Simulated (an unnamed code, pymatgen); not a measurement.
**Simulating diffraction from AlCl2F**

Aim: the powder lines of AlCl2F, from the structure by a short script. The structure is made up (other elements in a known structure type) and was relaxed with DFT (r2SCAN) in that symmetry; it need not be stable.

Library: pymatgen 2026.9.24; kinematic powder X-ray diffraction, neutral independent atoms without anomalous dispersion, Lorentz-polarisation factor of an unpolarised beam without monochromator.

## Run 1: Cu Kα1 X-rays, λ = 1.54056 Å

File run.py:

```python
from pymatgen.analysis.diffraction.xrd import XRDCalculator
from pymatgen.core import Lattice, Structure

s = Structure.from_spacegroup(
    "C2/m", Lattice.from_parameters(5.92516, 9.24654, 6.42603, 90, 107.01151, 90),
    ["Cl", "Al", "F"],
    [[0.24546, 0.82067, 0.77919],
     [0.5, 0.34352, 0],
     [0.84412, 0, 0.84595]], tol=1e-3)
print(s.composition.formula, "|", len(s), "sites | density %.3f g/cm^3" % s.density)
calc = XRDCalculator(wavelength="CuKa1", debye_waller_factors={"Cl": 0.25, "Al": 0.3, "F": 0.34})
pat = calc.get_pattern(s, two_theta_range=(10, 55))
print("two_theta,d_spacing,intensity,reflections")
for tt, d, i, hkls in zip(pat.x, pat.d_hkls, pat.y, pat.hkls):
    if i < 1:
        continue
    print(f"{tt:.3f},{d:.4f},{i:.2f}," + " ".join("(" + " ".join(map(str, h["hkl"])) + ")x%d" % h["multiplicity"] for h in hkls))
```

```console
$ python run.py
```

```text
Al4 Cl8 F4 | 16 sites | density 2.306 g/cm^3
two_theta,d_spacing,intensity,reflections
14.402,6.1449,100.00,(0 0 1)x2
18.349,4.8311,30.38,(1 1 0)x4
19.181,4.6233,25.03,(0 2 0)x2
24.069,3.6944,1.11,(0 2 1)x4
26.131,3.4073,24.38,(1 1 1)x4
29.039,3.0724,14.08,(0 0 2)x2
30.307,2.9467,2.32,(1 1 -2)x4
30.616,2.9176,2.29,(2 0 -1)x2
31.555,2.8330,13.35,(2 0 0)x2
33.058,2.7075,2.57,(1 3 0)x4
34.245,2.6163,28.62,(1 3 -1)x4
35.038,2.5589,4.28,(0 2 2)x4
36.273,2.4745,40.12,(2 0 -2)x2
37.191,2.4155,4.26,(2 2 0)x4
38.117,2.3590,57.37,(1 3 1)x4
41.350,2.1817,4.27,(2 2 -2)x4
43.436,2.0816,4.17,(1 1 -3)x4
43.505,2.0785,2.06,(2 2 1)x4
44.180,2.0483,1.32,(0 0 3)x2
46.452,1.9532,9.08,(2 0 -3)x2
47.012,1.9313,3.84,(3 1 -1)x4
47.738,1.9036,12.45,(1 3 2)x4
49.655,1.8345,3.50,(3 1 -2)x4
49.710,1.8326,7.60,(2 0 2)x2
50.696,1.7992,1.36,(2 2 -3)x4
52.040,1.7559,16.42,(1 3 -3)x4
52.664,1.7365,1.09,(1 1 3)x4
52.802,1.7323,1.71,(1 5 -1)x4
53.762,1.7036,7.80,(2 2 2)x4
```

It took 0.74 s on 4 threads of AMD EPYC 9B45 (Zen 5) (shared host), peak memory 0.2 GiB.

29 lines are printed; the strongest is 001 at 14.40° (d = 6.145 Å).

## Run 2: Cu Kα1 X-rays, λ = 1.54056 Å, another structure (ScAl2Ru2, P-3m1)

run.py:

```python
from pymatgen.analysis.diffraction.xrd import XRDCalculator
from pymatgen.core import Lattice, Structure

s = Structure.from_spacegroup(
    "P-3m1", Lattice.hexagonal(4.35083, 5.06991),
    ["Ru", "Sc", "Al"],
    [[2/3, 1/3, 0.83181],
     [0, 0, 0],
     [2/3, 1/3, 0.34338]], tol=1e-3)
print(s.composition.formula, "|", len(s), "sites | density %.3f g/cm^3" % s.density)
calc = XRDCalculator(wavelength="CuKa1", debye_waller_factors={"Ru": 0.27, "Sc": 0.31, "Al": 0.3})
pat = calc.get_pattern(s, two_theta_range=(10, 55))
print("two_theta,d_spacing,intensity,reflections")
for tt, d, i, hkls in zip(pat.x, pat.d_hkls, pat.y, pat.hkls):
    if i < 1:
        continue
    print(f"{tt:.3f},{d:.4f},{i:.2f}," + " ".join("(" + " ".join(map(str, h["hkl"])) + ")x%d" % h["multiplicity"] for h in hkls))
```

```console
$ python run.py
```

```text
Sc1 Al2 Ru2 | 5 sites | density 6.015 g/cm^3
two_theta,d_spacing,intensity,reflections
17.478,5.0699,46.99,(0 0 0 1)x2
23.592,3.7679,36.54,(1 0 -1 0)x6
29.512,3.0242,76.68,(1 0 -1 1)x12
35.380,2.5350,3.92,(0 0 0 2)x2
41.475,2.1754,100.00,(2 -1 -1 0)x6
42.967,2.1033,97.29,(1 0 -1 2)x12
45.325,1.9992,22.06,(2 -1 -1 1)x12
48.267,1.8840,5.18,(2 0 -2 0)x6
51.720,1.7660,15.22,(2 0 -2 1)x12
54.232,1.6900,1.97,(0 0 0 3)x2
```

It took 0.73 s on 4 threads of AMD EPYC 9B45 (Zen 5), on a shared host, peak memory 0.2 GiB.

10 lines are printed; the strongest is 110 at 41.48° (d = 2.175 Å).

**Reading.** The cell of run 1 is monoclinic, C2/m. All indices obey h+k=2n, so the lattice is C-centred (C). The space group sets no further condition on zones or rows. Absences alone leave C2, Cm and C2/m; intensities must choose among them.

[Logs are printed without paths, hosts, clocks, repeated set-up lines and the standing remarks that a program may print on its own settings, such as how far it seeks lower states.]

[A formula made up here can match a known compound.]
